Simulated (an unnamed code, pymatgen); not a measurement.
# Diffraction from LiCu5 with Li on site 3 exchanged with Cu on site 1

Space group P6/mmm (no. 191), a = 4.8745 Å, c = 4.0811 Å.

| site | atom | x | y | z |
| --- | --- | --- | --- | --- |
| 2c | Cu | 2/3 | 1/3 | 0 |
| 3g | Cu | 0 | 1/2 | 1/2 |
| 1a | Li | 0 | 0 | 0 |

The structure is made up (other elements in a known structure type) and was relaxed with DFT (PBE) in that symmetry; it need not be stable.

The pattern is calculated, not measured: kinematic powder X-ray diffraction, neutral independent atoms without anomalous dispersion, Lorentz-polarisation factor of an unpolarised beam without monochromator (pymatgen; no thermal factor).

Radiation: Cu Kα (mean) X-rays, λ = 1.54184 Å; lines of intensity 0.1 or more. Sites are counted in the order of the table. The series: Li on site 3 exchanged with Cu on site 1. At x = 0.4 the mixed sites hold 0.8 Cu, 0.2 Li (multiplicity 2); 0.6 Li, 0.4 Cu (multiplicity 1), and the other members scale with x.

The cell is held, so positions stay and only intensities move (strongest line of each pattern = 100).

```
2θ (°)  hkl  x = 0   0.08    0.1    0.4
 21.05  100  100.0  100.0  100.0   66.9
 21.78  001    7.1    8.0    8.2    9.3
 30.47  101    0.1    0.8    1.1   11.3
 36.88  110    7.4    8.3    8.6    9.7
 42.84  200   17.7   22.2   23.4   37.6
 43.24  111   75.8   85.3   88.0  100.0
 44.40  002   31.8   35.8   36.9   41.9
 48.56  201   86.2   91.7   93.2   83.9
 49.62  102   19.4   19.4   19.4   12.9
 57.78  210   11.8   11.8   11.8    7.9
 59.04  112    3.5    3.9    4.0    4.5
 62.50  211   <0.1    0.2    0.3    2.6
 63.40  202   10.1   12.7   13.4   21.4
 66.44  300    1.2    1.3    1.4    1.5
 69.04  003    0.2    0.3    0.3    0.3
 70.83  301   15.5   17.5   18.0   20.5
 73.08  103   <0.1   <0.1   <0.1    0.8
 75.66  212    9.9    9.9    9.9    6.6
 78.49  220   15.4   17.4   17.9   20.4
```

Among lines that reach an intensity of 2 and stay in both lists, at x = 0.4 101 rises most in proportion (0.1 to 11.3) and 100 falls most (100.0 to 66.9). Each list is scaled to its own strongest line, so a change of that line moves all others; ratios of lines are what counts.

The contrast between Li and Cu is 26 electrons for X-rays and 9.62 fm for neutrons (-1.9 and 7.718 fm).

Q: Read x from I(101) = 6.84, I(100) = 81.15.

The ratio I(101)/I(100) runs 0.001 at 0, 0.008 at 0.08, 0.011 at 0.1, 0.168 at 0.4. The sample's 0.084 interpolates to 0.323 on a logarithmic scale of the ratio; the value used was 0.3.

The same ends with neutrons of λ = 2.0775 Å (no thermal factor), 2θ from 5° to 150°, the lines of either list (24 at most); a dash means under 0.1:

| 2θ (°) | hkl | x = 0 | 0.4 |
| --- | --- | --- | --- |
| 28.49 | 100 | 60.9 | 39.9 |
| 29.49 | 001 | 5.9 | 8.6 |
| 41.47 | 101 | 0.7 | 4.5 |
| 50.45 | 110 | 2.5 | 3.6 |
| 58.96 | 200 | 10.3 | 31.0 |
| 59.53 | 111 | 50.2 | 74.0 |
| 61.20 | 002 | 23.9 | 35.3 |
| 67.29 | 201 | 100.0 | 100.0 |
| 68.86 | 102 | 27.1 | 17.8 |
| 81.24 | 210 | 22.2 | 14.6 |
| 83.20 | 112 | 2.4 | 3.6 |
| 88.70 | 211 | 0.5 | 3.0 |
| 90.15 | 202 | 12.3 | 36.9 |
| 95.16 | 300 | 1.1 | 1.6 |
| 99.56 | 003 | 1.0 | 1.4 |
| 102.68 | 301 | 28.2 | 41.6 |
| 106.69 | 103 | 0.2 | 1.4 |
| 111.47 | 212 | 37.2 | 24.4 |
| 116.95 | 220 | 42.1 | 62.1 |
| 121.97 | 113 | 29.0 | 42.7 |
| 125.05 | 310 | 19.7 | 12.9 |
| 125.64 | 221 | 6.1 | 9.0 |
| 127.46 | 302 | 2.3 | 3.3 |
| 130.58 | 203 | 74.1 | 74.1 |

Measured cost of this study's runs, whether or not they are used above (LiCu5), all on 4 threads of Arm Neoverse V1, shared host:

| program | run | level | atoms | k-mesh | cutoff | runs | wall time |
| --- | --- | --- | --- | --- | --- | --- | --- |
| pymatgen | X-ray powder pattern | – | – | – | – | 5 | 1.4 to 1.6 s each |
| pymatgen | neutron powder pattern | – | – | – | – | 2 | 1.4 s each |
| unnamed code | cell relaxation | PBE, spin-polarised | 6 | 7×7×8 | 420 eV | 1 | 73 s |

[Logs are printed without paths, hosts, clocks, repeated set-up lines and the standing remarks that a program may print on its own settings, such as how far it seeks lower states.]

[A formula made up here can match a known compound.]
